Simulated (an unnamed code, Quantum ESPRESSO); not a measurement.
# blue phosphorene, 3×3 cell, one P vacancy: simulated STM images, part 5 of 5

Wanted: constant-height and constant-current maps of blue phosphorene, 3×3 cell, one P vacancy.

Quantum ESPRESSO 7.5; plane-wave DFT, PBE, GBRV ultrasoft pseudopotentials; geometry and cross-check by the unnamed code with PAW datasets.

So far. Step 2 (Relaxation with the unnamed code): The relaxation lowers the energy by 8 meV an atom. Step 4 (Electrostatic potential): A straight line through the vacuum has a slope of 5 meV/Å; the tail of the density may enter that fit.

## (10) SCF with pw.x, with smearing = fd and degauss = 0.002

A sensitivity test on the input.

Level of this step: plane-wave DFT, PBE, GBRV ultrasoft pseudopotentials (Quantum ESPRESSO 7.5).

Contents of scf.w0.in:

```
&control
  prefix = 'scf.w0'
  outdir = './out'
  pseudo_dir = './pseudo'
  calculation = 'scf'
  tprnfor = .true.
/
&system
  ibrav = 0
  nat = 17
  ntyp = 1
  ecutwfc = 40
  ecutrho = 200
  occupations = 'smearing'
  smearing = 'fd'
  degauss = 0.002
  nspin = 2
  starting_magnetization(1) = 0.17
/
&electrons
  conv_thr = 1e-07
  mixing_beta = 0.4
  electron_maxstep = 120
  mixing_mode = 'local-TF'
/
ATOMIC_SPECIES
  P   30.9738  p_pbe_v1.5.uspp.F.UPF
CELL_PARAMETERS angstrom
  9.84000000000000 0.00000000000000 0.00000000000000
  -4.92000000000000 8.52168997320000 0.00000000000000
  0.00000000000000 0.00000000000000 16.24000000000000
ATOMIC_POSITIONS crystal
  P   0.225824115840 0.107509350164 0.459052337703
  P   0.225824081695 0.451648064744 0.459052323859
  P   0.226444737967 0.779889025008 0.464145585093
  P   0.553444265680 0.106888520037 0.464145616156
  P   0.554318663047 0.443825992227 0.461363715364
  P   0.553444289852 0.779889052224 0.464145613751
  P   0.881685135099 0.107509258995 0.459052341581
  P   0.889507328533 0.443825964584 0.461363736065
  P   0.889507341749 0.779014715760 0.461363737199
  P   0.111483242063 0.548456328234 0.537886461004
  P   0.111483256734 0.896360246452 0.537886465437
  P   0.436973181071 0.221850193069 0.537886483098
  P   0.436973169212 0.548456329110 0.537886470422
  P   0.444444384350 0.888888839578 0.543272421206
  P   0.784876960172 0.221850138551 0.537886503381
  P   0.777777789231 0.555555567440 0.537546352010
  P   0.784876946606 0.896360191622 0.537886496772
K_POINTS automatic
  3 3 1 0 0 0
```

Launch:

```sh
OMP_NUM_THREADS=1 mpirun -n 4 pw.x -nk 1 -in scf.w0.in > scf.w0.out
```

The log of the run:

```text
[banner, memory and clock lines left out]
Program PWSCF v.7.5 starts
[citation notice left out]

[...]
Message from routine setup:
[...]
bravais-lattice index     =            0
     lattice parameter (alat)  =      18.5949  a.u.
     unit-cell volume          =    9189.7449 (a.u.)^3
     number of atoms/cell      =           17
     number of atomic types    =            1
     number of electrons       =        85.00
     number of Kohn-Sham states=           52
     kinetic-energy cutoff     =      40.0000  Ry
     charge density cutoff     =     200.0000  Ry
     scf convergence threshold =      1.0E-07
     mixing beta               =       0.4000
     number of iterations used =            8  local-TF  mixing
     Exchange-correlation=  SLA  PW   PBX  PBC
                           (   1   4   3   4   0   0   0)

[...]
PseudoPot. # 1 for P  read from file:
     ./pseudo/p_pbe_v1.5.uspp.F.UPF
     Pseudo is Ultrasoft + core correction, Zval =  5.0
     Generated by new atomic code, or converted to UPF format
     Using radial grid of  903 points,  6 beta functions with:
                l(1) =   0
                l(2) =   0
                l(3) =   1
                l(4) =   1
                l(5) =   2
                l(6) =   2
     Q(r) pseudized with  8 coefficients,  rinner =    1.300   1.300   1.300
                                                       1.300   1.300

     atomic species   valence    mass     pseudopotential
     P                 5.00    30.97380     P ( 1.00)

     Starting magnetic structure
     atomic species   magnetization
     P               0.170

      6 Sym. Ops. (no inversion) found ( 4 have fractional translation)

[...]
number of k points=     3  Fermi-Dirac smearing, width (Ry)=  0.0020
[...]
Dense  grid:   438871 G-vectors     FFT dimensions: (  90,  90, 144)

     Smooth grid:   314151 G-vectors     FFT dimensions: (  75,  75, 125)

     Generating pointlists ...
     new r_m :   0.0926 (alat units)  1.7227 (a.u.) for type    1

     Initial potential from superposition of free atoms

     starting charge      84.9973, renormalised to      85.0000

     negative rho (up, down):  2.997E-04 2.126E-04
     Starting wfcs are   68 randomized atomic wfcs

     Self-consistent Calculation

     iteration #  1     ecut=    40.00 Ry     beta= 0.40
     Davidson diagonalization with overlap
     ethr =  1.00E-02,  avg # of iterations =  2.5

     Threshold (ethr) on eigenvalues was too large:
     Diagonalizing with lowered threshold

     Davidson diagonalization with overlap
     ethr =  3.28E-04,  avg # of iterations =  3.2

     negative rho (up, down):  1.417E-05 7.292E-06

     total energy              =    -263.56329738 Ry
     estimated scf accuracy    <       0.28743275 Ry

     total magnetization       =     0.90 Bohr mag/cell
     absolute magnetization    =     1.14 Bohr mag/cell

     iteration #  2     ecut=    40.00 Ry     beta= 0.40
[...]
negative rho (up, down):  6.705E-08 4.547E-08

[...]
total energy              =    -263.59870700 Ry
     estimated scf accuracy    <       0.14709830 Ry

     total magnetization       =     0.77 Bohr mag/cell
     absolute magnetization    =     0.94 Bohr mag/cell

     iteration #  3     ecut=    40.00 Ry     beta= 0.40
[...]
total energy              =    -263.61644846 Ry
     estimated scf accuracy    <       0.00566088 Ry

     total magnetization       =     0.45 Bohr mag/cell
     absolute magnetization    =     0.53 Bohr mag/cell

     iteration #  4     ecut=    40.00 Ry     beta= 0.40
[...]
total energy              =    -263.61805271 Ry
     estimated scf accuracy    <       0.00248429 Ry

     total magnetization       =     0.53 Bohr mag/cell
     absolute magnetization    =     0.58 Bohr mag/cell

     iteration #  5     ecut=    40.00 Ry     beta= 0.40
[...]
total energy              =    -263.61793512 Ry
     estimated scf accuracy    <       0.00114932 Ry

     total magnetization       =     0.55 Bohr mag/cell
     absolute magnetization    =     0.58 Bohr mag/cell

     iteration #  6     ecut=    40.00 Ry     beta= 0.40
[...]
total energy              =    -263.61839735 Ry
     estimated scf accuracy    <       0.00048619 Ry

     total magnetization       =     0.55 Bohr mag/cell
     absolute magnetization    =     0.58 Bohr mag/cell

[...]
iteration # 10     ecut=    40.00 Ry     beta= 0.40
[...]
negative rho (up, down):  5.584E-04 5.542E-04

[...]
total energy              =    -263.61876949 Ry
     estimated scf accuracy    <       0.00000174 Ry

     total magnetization       =     0.55 Bohr mag/cell
     absolute magnetization    =     0.59 Bohr mag/cell

     iteration # 11     ecut=    40.00 Ry     beta= 0.40
[...]
negative rho (up, down):  5.757E-04 5.717E-04

[...]
total energy              =    -263.61877049 Ry
     estimated scf accuracy    <       0.00000053 Ry

     total magnetization       =     0.55 Bohr mag/cell
     absolute magnetization    =     0.59 Bohr mag/cell

     iteration # 12     ecut=    40.00 Ry     beta= 0.40
[...]
negative rho (up, down):  6.446E-04 6.408E-04

[...]
total energy              =    -263.61877131 Ry
     estimated scf accuracy    <       0.00000024 Ry

     total magnetization       =     0.55 Bohr mag/cell
     absolute magnetization    =     0.59 Bohr mag/cell

     iteration # 13     ecut=    40.00 Ry     beta= 0.40
[...]
negative rho (up, down):  6.450E-04 6.414E-04

     Magnetic moment per site  (integrated on atomic sphere of radius R)
     atom   1 (R=0.093)  charge=  2.3765  magn=  0.0574
     atom   2 (R=0.093)  charge=  2.3765  magn=  0.0574
     atom   3 (R=0.093)  charge=  2.3905  magn=  0.0112
     atom   4 (R=0.093)  charge=  2.3905  magn=  0.0112
     atom   5 (R=0.093)  charge=  2.4155  magn=  0.0001
     atom   6 (R=0.093)  charge=  2.3905  magn=  0.0112
     atom   7 (R=0.093)  charge=  2.3765  magn=  0.0574
     atom   8 (R=0.093)  charge=  2.4155  magn=  0.0001
     atom   9 (R=0.093)  charge=  2.4155  magn=  0.0001
     atom  10 (R=0.093)  charge=  2.4160  magn=  0.0053
     atom  11 (R=0.093)  charge=  2.4160  magn=  0.0053
     atom  12 (R=0.093)  charge=  2.4160  magn=  0.0053
     atom  13 (R=0.093)  charge=  2.4160  magn=  0.0053
     atom  14 (R=0.093)  charge=  2.4197  magn= -0.0011
     atom  15 (R=0.093)  charge=  2.4160  magn=  0.0053
     atom  16 (R=0.093)  charge=  2.4124  magn= -0.0004
     atom  17 (R=0.093)  charge=  2.4160  magn=  0.0053

[...]
End of self-consistent calculation

 ------ SPIN UP ------------

          k = 0.0000 0.0000 0.0000 ( 39331 PWs)   bands (ev):

   -17.0983 -15.5715 -15.5519 -15.5518 -15.4372 -15.4372 -14.3333 -12.8069
   -12.6357 -12.6357 -11.3755 -10.2599 -10.2449 -10.2449  -9.7861  -9.7861
    -9.5341  -8.1713  -8.1713  -7.2802  -7.1613  -7.1613  -6.9414  -6.9414
    -6.6587  -5.2549  -5.1077  -5.0660  -5.0660  -4.9925  -4.8749  -4.8450
    -4.8450  -4.0754  -4.0754  -3.9715  -3.5227  -3.4546  -3.4446  -3.4446
    -3.4029  -3.4029  -1.8601  -1.8600  -1.1719  -1.1719  -0.9874  -0.7750
    -0.7750  -0.5295  -0.5295  -0.4602

          k = 0.0000 0.3849 0.0000 ( 39272 PWs)   bands (ev):

   -16.9254 -16.3326 -15.8615 -15.6063 -14.7930 -14.5869 -14.1462 -13.8074
   -12.8867 -11.7524 -11.6739 -11.1263 -10.8347  -9.9899  -9.4321  -9.4134
    -9.2851  -7.7345  -7.6623  -7.1424  -6.9660  -6.9046  -6.6486  -6.5461
    -6.3077  -6.0262  -5.8669  -5.7477  -5.5154  -5.4922  -5.0440  -4.9788
    -4.5256  -4.2844  -4.2428  -4.0457  -3.8513  -3.7444  -3.5507  -3.3928
    -3.2506  -3.2147  -2.5958  -1.9436  -0.8978  -0.5276  -0.3636  -0.3054
    -0.1431  -0.0882   0.1572   0.1788

[...]
the Fermi energy is    -2.5534 ev

!    total energy              =    -263.61877142 Ry
     estimated scf accuracy    <       0.00000001 Ry
     smearing contrib. (-TS)   =      -0.00067356 Ry
     internal energy E=F+TS    =    -263.61809786 Ry

     The total energy is F=E-TS. E is the sum of the following terms:
     one-electron contribution =    -998.52388431 Ry
     hartree contribution      =     512.07462114 Ry
     xc contribution           =     -99.66297605 Ry
     ewald contribution        =     322.49414137 Ry

     total magnetization       =     0.55 Bohr mag/cell
     absolute magnetization    =     0.59 Bohr mag/cell

     convergence has been achieved in  13 iterations

     negative rho (up, down):  6.450E-04 6.414E-04

     Forces acting on atoms (cartesian axes, Ry/au):

     atom    1 type  1   force =     0.00027858   -0.00016084   -0.00022257
     atom    2 type  1   force =     0.00000000    0.00032168   -0.00022257
     atom    3 type  1   force =    -0.00013755   -0.00007942    0.00013807
     atom    4 type  1   force =     0.00000000    0.00015883    0.00013807
     atom    5 type  1   force =     0.00004048    0.00002337    0.00009738
     atom    6 type  1   force =     0.00013755   -0.00007942    0.00013807
     atom    7 type  1   force =    -0.00027858   -0.00016084   -0.00022257
     atom    8 type  1   force =    -0.00004048    0.00002337    0.00009738
     atom    9 type  1   force =     0.00000000   -0.00004674    0.00009738
     atom   10 type  1   force =     0.00001947    0.00002453    0.00015166
     atom   11 type  1   force =     0.00003098    0.00000459    0.00015166
     atom   12 type  1   force =     0.00001151   -0.00002912    0.00015166
     atom   13 type  1   force =    -0.00001947    0.00002453    0.00015166
     atom   14 type  1   force =     0.00000000    0.00000000   -0.00039814
     atom   15 type  1   force =    -0.00001151   -0.00002912    0.00015166
     atom   16 type  1   force =     0.00000000    0.00000000   -0.00055047
     atom   17 type  1   force =    -0.00003098    0.00000459    0.00015166

     Total force =     0.001110     Total SCF correction =     0.000165
     SCF correction compared to forces is large: reduce conv_thr to get better values

[...]
```

Beside the run it was changed from:

```tsv
quantity	this run	unchanged run	difference
free energy (eV)	-3586.716	-3586.733	0.017
SCF iterations	13	13
```

The free energy moves by +0.99 meV an atom.

The free energy holds the smearing's entropy term, so it moves with degauss by construction.

The run ended in another spin state (0.6 against 0.1 μB), which enters every difference below and above.

## (11) Self-consistent run, with ecutrho = 40

Another try, with an input changed as a hurried user might.

Contents of scf.bad.in:

```
&control
  prefix = 'scf.bad'
  outdir = './out'
  pseudo_dir = './pseudo'
  calculation = 'scf'
  tprnfor = .true.
/
&system
  ibrav = 0
  nat = 17
  ntyp = 1
  ecutwfc = 40
  ecutrho = 40
  occupations = 'smearing'
  smearing = 'gaussian'
  degauss = 0.01
  nspin = 2
  starting_magnetization(1) = 0.17
/
&electrons
  conv_thr = 1e-07
  mixing_beta = 0.4
  electron_maxstep = 100
  mixing_mode = 'local-TF'
/
ATOMIC_SPECIES
  P   30.9738  p_pbe_v1.5.uspp.F.UPF
CELL_PARAMETERS angstrom
  9.84000000000000 0.00000000000000 0.00000000000000
  -4.92000000000000 8.52168997320000 0.00000000000000
  0.00000000000000 0.00000000000000 16.24000000000000
ATOMIC_POSITIONS crystal
  P   0.225824115840 0.107509350164 0.459052337703
  P   0.225824081695 0.451648064744 0.459052323859
  P   0.226444737967 0.779889025008 0.464145585093
  P   0.553444265680 0.106888520037 0.464145616156
  P   0.554318663047 0.443825992227 0.461363715364
  P   0.553444289852 0.779889052224 0.464145613751
  P   0.881685135099 0.107509258995 0.459052341581
  P   0.889507328533 0.443825964584 0.461363736065
  P   0.889507341749 0.779014715760 0.461363737199
  P   0.111483242063 0.548456328234 0.537886461004
  P   0.111483256734 0.896360246452 0.537886465437
  P   0.436973181071 0.221850193069 0.537886483098
  P   0.436973169212 0.548456329110 0.537886470422
  P   0.444444384350 0.888888839578 0.543272421206
  P   0.784876960172 0.221850138551 0.537886503381
  P   0.777777789231 0.555555567440 0.537546352010
  P   0.784876946606 0.896360191622 0.537886496772
K_POINTS automatic
  3 3 1 0 0 0
```

Launch:

```sh
OMP_NUM_THREADS=1 mpirun -n 4 pw.x -nk 1 -in scf.bad.in > scf.bad.out
```

The log of the run:

```text
[banner, memory and clock lines left out]
Program PWSCF v.7.5 starts

          URL

 %%%%%%%%%%%%%%%%%%%%%%%%%%%%%%%%%%%%%%%%%%%%%%%%%%%%%%%%%%%%%%%%%%%%%%%%%%%%%%
     Error in routine set_cutoff (1):
     ecutrho <= ecutwfc?!?
 %%%%%%%%%%%%%%%%%%%%%%%%%%%%%%%%%%%%%%%%%%%%%%%%%%%%%%%%%%%%%%%%%%%%%%%%%%%%%%

     stopping ...
[the rest left out]
```

The input was rejected at the start.

The program's message: “Error in routine set_cutoff (1): ecutrho <= ecutwfc?!?”

The change that led to it: system.ecutrho = 40.

The message: “set_cutoff (1): ecutrho <= ecutwfc?!?”. ecutrho can't lie under ecutwfc; four times for norm-conserving files and more for ultrasoft ones is the rule.

## (12) Summary of results

```json
{"corrugation, -1 to 0 eV, current set at 3.5 Å": "2.16 Å", "corrugation, -0.4 to 0.4 eV, current set at 3.5 Å": "2.12 Å"}
```

In words: The largest range of heights, 2.16 Å, belongs to the window -1 to 0 eV. For filled states (-1 to 0 eV) the brightest point lies 0.0 Å, in the plane, from a top P atom, and the map's contrast (largest over least) is 105. For empty states (0 to 1 eV) the brightest point lies 0.1 Å, in the plane, from a top P atom, and the map's contrast (largest over least) is 386. Corrugations from the two codes differ by at most 0.03 Å. The images are Tersoff-Hamann maps for an s-wave tip at heights below those of a real microscope, with no tip-induced band bending.

[Logs are printed without paths, hosts, clocks, repeated set-up lines and the standing remarks that a program may print on its own settings, such as how far it seeks lower states.]

[Hosts, paths, dates, database ids (printed as entryN), source tags and the programs' standing remarks are cut or masked in the printed files.]

[Maps of the electrostatic potential energy from the unnamed code leave out the sawtooth potential of an applied field or a dipole correction, so their vacuum need not be flat; planar profiles and work functions include it.]
